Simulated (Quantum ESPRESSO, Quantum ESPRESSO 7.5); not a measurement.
## 2H-WSeTe, 1 layer: a series in the field along the normal

What law, if any, do the results for 2H-WSeTe, 1 layer follow against the field along the normal?

Method: plane-wave DFT, PBE, GBRV ultrasoft pseudopotentials (geometry by pw.x at PBE-D3(BJ), GBRV ultrasoft), in Quantum ESPRESSO 7.5.

### Step 1. Starting point

The cell holds 3 atoms: 1 Te, 1 W and 1 Se. Its edges and angles: a = 3.435 Å, b = 3.435 Å, c = 20.858 Å, α = 90.0°, β = 90.0°, γ = 120.0°. It derives from WSeTe. Vacuum lies along c.

Set-up: Cell and atoms are relaxed without a field with a D3(BJ) correction and then held. Sawtooth field with dipole correction, 17 Å of vacuum in the starting cell, Fermi-Dirac smearing of 0.002 Ry; bands along a path at each field.

Members -0.05, 0.1, -0.1, 0.2, -0.2, 0.3 and -0.3 took the same steps and show in the table alone.

This sheet is a model structure: its symmetry is held, and its stability is not tested here.

### Step 2. Relaxing cell and ions of the reference

What the set-up leaves free in this member is relaxed.

The input, ref.relax.in:

```
&control
  prefix = 'ref.relax'
  outdir = './out'
  pseudo_dir = './pseudo'
  nstep = 80
  forc_conv_thr = 0.0004
  calculation = 'vc-relax'
  etot_conv_thr = 1e-06
/
&system
  ibrav = 0
  nat = 3
  ntyp = 3
  ecutwfc = 50
  ecutrho = 250
  vdw_corr = 'grimme-d3'
  dftd3_version = 4
  occupations = 'smearing'
  smearing = 'fd'
  degauss = 0.004
/
&electrons
  conv_thr = 1e-09
  mixing_beta = 0.4
  electron_maxstep = 120
  mixing_mode = 'plain'
/
&ions
/
&cell
  cell_dofree = '2Dxy'
  press_conv_thr = 0.3
/
ATOMIC_SPECIES
  Te  127.6000  te_pbe_v1.uspp.F.UPF
  W   183.8400  w_pbe_v1.2.uspp.F.UPF
  Se  78.9710  se_pbe_v1.uspp.F.UPF
CELL_PARAMETERS angstrom
  3.43500000000000 0.00000000000000 0.00000000000000
  -1.71750000000000 2.97479726199955 0.00000000000000
  0.00000000000000 0.00000000000000 20.85754675610717
ATOMIC_POSITIONS crystal
  Te  0.333333333300 0.666666666700 0.407526354820
  W   0.000000000000 0.000000000000 0.506192473637
  Se  0.333333333300 0.666666666700 0.592473645180
K_POINTS automatic
  12 12 1 0 0 0
```

On the command line:

```console
OMP_NUM_THREADS=1 mpirun -n 4 pw.x -nk 4 -in ref.relax.in > ref.relax.out
```

What it wrote:

```text
Program PWSCF v.7.5 starts
[citation notice left out]

     Parallel version (MPI & OpenMP), running on       4 processor cores
     Number of MPI processes:                 4
     Threads/MPI process:                     1

     MPI processes distributed on     1 nodes
[...]
Current dimensions of program PWSCF are:
     Max number of different atomic species (ntypx) = 10
     Max number of k-points (npk) =  40000
     Max angular momentum in pseudopotentials (lmaxx) =  4
     Message from routine setup:
     using ibrav=0 with symmetry is DISCOURAGED, use correct ibrav instead

     K-points division:     npool     =       4
     Subspace diagonalization in iterative solution of the eigenvalue problem:
     a serial algorithm will be used

     G-vector sticks info
     --------------------
     sticks:   dense  smooth     PW     G-vecs:    dense   smooth      PW
     Sum         733     583    163                96151    68931   11023

     Using Slab Decomposition

     bravais-lattice index     =            0
     lattice parameter (alat)  =       6.4912  a.u.
     unit-cell volume          =    1438.2817 (a.u.)^3
     number of atoms/cell      =            3
     number of atomic types    =            3
     number of electrons       =        26.00
     number of Kohn-Sham states=           17
     kinetic-energy cutoff     =      50.0000  Ry
     charge density cutoff     =     250.0000  Ry
     scf convergence threshold =      1.0E-09
     mixing beta               =       0.4000
     number of iterations used =            8  plain     mixing
     energy convergence thresh.=      1.0E-06
     force convergence thresh. =      4.0E-04
     press convergence thresh. =      3.0E-01
     Exchange-correlation= SLA  PW   PBE  PBE
                           (   1   4   3   4   0   0   0)
     nstep                     =           80

     celldm(1)=   6.491209  celldm(2)=   0.000000  celldm(3)=   0.000000
     celldm(4)=   0.000000  celldm(5)=   0.000000  celldm(6)=   0.000000

     crystal axes: (cart. coord. in units of alat)
               a(1) = (   1.000000   0.000000   0.000000 )
               a(2) = (  -0.500000   0.866025   0.000000 )
               a(3) = (   0.000000   0.000000   6.072066 )

     reciprocal axes: (cart. coord. in units 2 pi/alat)
               b(1) = (  1.000000  0.577350 -0.000000 )
               b(2) = (  0.000000  1.154701  0.000000 )
               b(3) = (  0.000000 -0.000000  0.164689 )

     PseudoPot. # 1 for Te read from file:
     ./pseudo/te_pbe_v1.uspp.F.UPF
     Pseudo is Ultrasoft + core correction, Zval =  6.0
     Generated by new atomic code, or converted to UPF format
     Using radial grid of  891 points,  5 beta functions with:
                l(1) =   0
                l(2) =   0
                l(3) =   1
                l(4) =   1
                l(5) =   2
     Q(r) pseudized with  6 coefficients,  rinner =    1.800   1.800   1.800
                                                       1.800   1.800

     PseudoPot. # 2 for W  read from file:
     ./pseudo/w_pbe_v1.2.uspp.F.UPF
     Pseudo is Ultrasoft + core correction, Zval = 14.0
     Generated by new atomic code, or converted to UPF format
     Using radial grid of  923 points,  8 beta functions with:
                l(1) =   0
                l(2) =   0
                l(3) =   0
                l(4) =   1
                l(5) =   1
                l(6) =   2
                l(7) =   2
                l(8) =   3
     Q(r) pseudized with  6 coefficients,  rinner =    1.350   1.350   1.350
                                                       1.350   1.350   1.350
                                                       1.350

     PseudoPot. # 3 for Se read from file:
     ./pseudo/se_pbe_v1.uspp.F.UPF
     Pseudo is Ultrasoft + core correction, Zval =  6.0
     Generated by new atomic code, or converted to UPF format
     Using radial grid of  877 points,  6 beta functions with:
                l(1) =   0
                l(2) =   0
                l(3) =   1
                l(4) =   1
                l(5) =   2
                l(6) =   2
     Q(r) pseudized with  8 coefficients,  rinner =    1.300   1.300   1.300
                                                       1.300   1.300

     atomic species   valence    mass     pseudopotential
     Te                6.00   127.60000     Te( 1.00)
     W                14.00   183.84000     W ( 1.00)
     Se                6.00    78.97100     Se( 1.00)

      6 Sym. Ops. (no inversion) found

   Cartesian axes

     site n.     atom                  positions (alat units)
         1        Te     tau(   1) = (  -0.0000000   0.5773503   2.4745269  )
         2        W      tau(   2) = (   0.0000000   0.0000000   3.0736341  )
         3        Se     tau(   3) = (  -0.0000000   0.5773503   3.5975391  )

     --------------------------------------------
     DFT-D3 Dispersion Correction (3-body terms):
     --------------------------------------------
       Reference C6 values for interpolation:

         atom   Coordination number   C6
         Se         0.000           427.35
         Se         0.990           427.57
         Se         1.981           421.05
         Te         0.000           851.07
         Te         0.981           850.20
         Te         1.964           837.16
         W          0.000          1628.72
         W          1.929          1086.81
         W         10.915           796.19

       Values used:

         atom   Coordination number  R0_AB[au]  C6      C8
         Te         4.816            3.676    837.16  84978.05
         W          7.583            3.766    796.19 128250.55
         Se         3.408            3.332    421.05  29958.36

         Molecular C6 ( Ry / a.u.^6 ) =      6028.73

     number of k points=    19  Fermi-Dirac smearing, width (Ry)=  0.0040
                       cart. coord. in units 2pi/alat
        k(    1) = (   0.0000000   0.0000000   0.0000000), wk =   0.0138889
        k(    2) = (   0.0000000   0.0962250   0.0000000), wk =   0.0833333
        k(    3) = (   0.0000000   0.1924501   0.0000000), wk =   0.0833333
        k(    4) = (   0.0000000   0.2886751   0.0000000), wk =   0.0833333
        k(    5) = (   0.0000000   0.3849002   0.0000000), wk =   0.0833333
        k(    6) = (   0.0000000   0.4811252   0.0000000), wk =   0.0833333
        k(    7) = (   0.0000000  -0.5773503   0.0000000), wk =   0.0416667
        k(    8) = (   0.0833333   0.1443376   0.0000000), wk =   0.0833333
[...]
iteration #  1     ecut=    50.00 Ry     beta= 0.40
     Davidson diagonalization with overlap
     ethr =  1.00E-06,  avg # of iterations =  8.9

     negative rho (up, down):  6.866E-02 0.000E+00

     total cpu time spent up to now is       46.3 secs

     total energy              =    -229.37250864 Ry
     estimated scf accuracy    <       0.00260529 Ry

[...]
iteration #  9     ecut=    50.00 Ry     beta= 0.40
[...]
negative rho (up, down):  6.862E-02 0.000E+00

[...]
End of self-consistent calculation

[...]
the Fermi energy is     0.7921 ev

!    total energy              =    -229.37355446 Ry
     estimated scf accuracy    <          6.6E-10 Ry
     smearing contrib. (-TS)   =      -0.00000008 Ry
     internal energy E=F+TS    =    -229.37355438 Ry

     The total energy is F=E-TS. E is the sum of the following terms:
     one-electron contribution =    -974.49629526 Ry
     hartree contribution      =     487.65634797 Ry
     xc contribution           =     -85.34831447 Ry
     ewald contribution        =     342.89187546 Ry
     DFT-D3 Dispersion         =      -0.07716809 Ry

     convergence has been achieved in   9 iterations

     negative rho (up, down):  6.862E-02 0.000E+00

     Forces acting on atoms (cartesian axes, Ry/au):

     atom    1 type  1   force =     0.00000000    0.00000000    0.04061066
     atom    2 type  2   force =     0.00000000    0.00000000   -0.00372653
     atom    3 type  3   force =     0.00000000    0.00000000   -0.03688413

     Total force =     0.054987     Total SCF correction =     0.000034

     Computing stress (Cartesian axis) and pressure

     negative rho (up, down):  6.862E-02 0.000E+00
          total   stress  (Ry/bohr**3)                   (kbar)     P=      -16.42
  -0.00007028   0.00000000   0.00000000          -10.34        0.00        0.00
   0.00000000  -0.00007028   0.00000000            0.00      -10.34        0.00
   0.00000000   0.00000000  -0.00019435            0.00        0.00      -28.59

     Energy error            =      1.2E-02 Ry
     Gradient error          =      4.1E-02 Ry/Bohr
     Cell gradient error     =      1.0E+01 kbar

     number of scf cycles    =   3
     number of bfgs steps    =   2

     enthalpy           old  =    -229.3615638069 Ry
     enthalpy           new  =    -229.3735544590 Ry

     CASE: enthalpy          _new < enthalpy          _old

     new trust radius        =       0.1402801394 bohr
     new conv_thr            =       0.0000000010 Ry

     new unit-cell volume =   1391.73532 a.u.^3 (   206.23390 Ang^3 )
     density =      3.14348 g/cm^3

CELL_PARAMETERS (angstrom)
   3.378960345   0.000000000   0.000000000
  -1.689480172   2.926265497   0.000000000
   0.000000000   0.000000000  20.857546756

ATOMIC_POSITIONS (crystal)
Te               0.3333333333        0.6666666667        0.4156158411
W                0.0000000000        0.0000000000        0.5063636950
Se               0.3333333333        0.6666666667        0.5842129375

[...]
NEW-OLD atomic charge density approx. for the potential
     New effective cutoffs (rho, wfc):  258.16   51.66

     negative rho (up, down):  6.824E-02 0.000E+00

     total cpu time spent up to now is       61.8 secs

     per-process dynamical memory:   111.2 Mb

[...]
!    total energy              =    -229.37851194 Ry
[...]
Total force =     0.010672     Total SCF correction =     0.000054
[...]
number of bfgs steps    =   3
[...]
new trust radius        =       0.0238841372 bohr
[...]
!    total energy              =    -229.37876699 Ry
[...]
Total force =     0.003208     Total SCF correction =     0.000047
[...]
number of bfgs steps    =   4
[...]
new trust radius        =       0.0035094077 bohr
[...]
!    total energy              =    -229.37879951 Ry
[...]
Total force =     0.002423     Total SCF correction =     0.000010
[...]
number of bfgs steps    =   5
[...]
WARNING: bfgs curvature condition failed, Theta= 0.943
     new trust radius        =       0.0038603485 bohr
[...]
!    total energy              =    -229.37882861 Ry
[...]
Total force =     0.002095     Total SCF correction =     0.000012
[...]
number of bfgs steps    =   6
[...]
new trust radius        =       0.0057905228 bohr
[...]
!    total energy              =    -229.37886302 Ry
[...]
Total force =     0.001724     Total SCF correction =     0.000016
[...]
number of bfgs steps    =   7
[...]
new trust radius        =       0.0086857842 bohr
[...]
!    total energy              =    -229.37890275 Ry
[...]
Total force =     0.001176     Total SCF correction =     0.000005
[...]
number of bfgs steps    =   8
[...]
new trust radius        =       0.0130286763 bohr
[...]
!    total energy              =    -229.37893019 Ry
[...]
Total force =     0.000335     Total SCF correction =     0.000005
[...]
number of bfgs steps    =   9
[...]
new trust radius        =       0.0028240998 bohr
[...]
Self-consistent Calculation

     iteration #  1     ecut=    50.00 Ry     beta= 0.40
     Davidson diagonalization with overlap
     ethr =  1.00E-06,  avg # of iterations =  2.0

     Threshold (ethr) on eigenvalues was too large:
     Diagonalizing with lowered threshold

     Davidson diagonalization with overlap
     ethr =  2.45E-09,  avg # of iterations =  4.1

     negative rho (up, down):  6.753E-02 0.000E+00

     total cpu time spent up to now is      182.5 secs

     total energy              =    -229.37893103 Ry
     estimated scf accuracy    <       0.00000023 Ry

[...]
iteration #  8     ecut=    50.00 Ry     beta= 0.40
[...]
negative rho (up, down):  6.753E-02 0.000E+00

[...]
End of self-consistent calculation

          k = 0.0000 0.0000 0.0000 (  8723 PWs)   bands (ev):

   -73.8357 -38.0722 -37.9651 -37.9651 -13.9657 -12.5216  -5.7906  -2.2240
    -2.0215  -2.0215  -0.6402  -0.6402  -0.1365   3.0534   3.0534   3.7946
     3.7946

          k = 0.0000 0.0972 0.0000 (  8629 PWs)   bands (ev):

   -73.8353 -38.0701 -37.9758 -37.9676 -13.8756 -12.4455  -5.6650  -2.5003
    -2.0720  -1.9644  -0.8047  -0.7662  -0.1282   2.7651   3.0945   3.2001
     3.7119

          k = 0.0000 0.1943 0.0000 (  8597 PWs)   bands (ev):

   -73.8342 -38.0645 -38.0051 -37.9746 -13.6221 -12.2185  -5.3119  -3.1115
    -2.4138  -1.8844  -1.1702  -0.9691  -0.2808   2.2095   2.6806   2.9026
     3.8068

          k = 0.0000 0.2915 0.0000 (  8599 PWs)   bands (ev):

   -73.8326 -38.0570 -38.0448 -37.9841 -13.2576 -11.8465  -4.8447  -3.8593
    -3.1209  -2.0219  -1.5496  -0.9007  -0.6511   1.8123   2.5515   2.8647
     4.0556

          k = 0.0000 0.3887 0.0000 (  8558 PWs)   bands (ev):

   -73.8311 -38.0844 -38.0493 -37.9936 -12.8711 -11.3590  -4.9852  -4.1432
    -3.9085  -2.2925  -1.7897  -0.9397  -0.6424   1.8784   2.3361   3.2673
     4.2286

          k = 0.0000 0.4858 0.0000 (  8590 PWs)   bands (ev):

   -73.8300 -38.1132 -38.0437 -38.0006 -12.5728 -10.8692  -5.7286  -4.6324
    -3.7898  -2.4993  -1.8821  -0.9026  -0.4450   2.1648   2.3088   3.5145
     4.3040

[...]
the Fermi energy is     0.8115 ev

!    total energy              =    -229.37893112
[key lines of the parts left out:]
convergence has been achieved in   8 iterations
```

The job ended after 3.7 min (4 MPI ranks of Intel Xeon Platinum 8488C (Sapphire Rapids), shared host; peak memory 1.1 GiB).

Relaxation path:

```csv
step,energy less that of the first step (eV),largest force (eV/Å),volume (Å³)
1,0.0000,2.3529,213.13
2,-0.2114,1.7275,211.13
3,-0.3746,1.0441,208.96
4,-0.4420,0.2232,206.23
5,-0.4455,0.0671,206.93
6,-0.4459,0.0459,207.13
7,-0.4463,0.0411,207.34
8,-0.4468,0.0356,207.66
9,-0.4473,0.0247,208.14
10,-0.4477,0.0064,208.87
11,-0.4477,0.0020,209.02
12,-0.4466,0.0019,209.02
```

```csv
cell as run,before,after,change
a (Å),3.435,3.402,-1.0 %
b (Å),3.435,3.402,-1.0 %
```

The atoms that moved most (Å, along periodic axes as changes of fractional coordinates times the final cell, across vacuum about the mean position):

```csv
atom,dx,dy,dz,length
Se3,0.000,0.000,-0.169,0.169
Te1,0.000,0.000,0.168,0.168
```

The relaxed structure:

```xyz
3
Lattice="3.4017 0.0000 0.0000 -1.7009 2.9460 0.0000 0.0000 0.0000 20.8575" Properties=species:S:1:pos:R:3
Te    0.0000    1.9640    8.6684
W     0.0000    0.0000   10.5589
Se    0.0000    1.9640   12.1882
```

 The last row is no step: it is a fresh SCF in the final cell with a new plane-wave basis, +1 meV from the row before.

This step gave:

```
free energy  : -3120.8582 eV
Fermi energy : 0.8114 eV
```

(Continued in part 2 of 4.)

[Logs are printed without paths, hosts, clocks, repeated set-up lines and the standing remarks that a program may print on its own settings, such as how far it seeks lower states.]

[Hosts, paths, dates, database ids (printed as entryN), source tags and the programs' standing remarks are cut or masked in the printed files.]

[Maps of the electrostatic potential energy from the unnamed code leave out the sawtooth potential of an applied field or a dipole correction, so their vacuum need not be flat; planar profiles and work functions include it.]
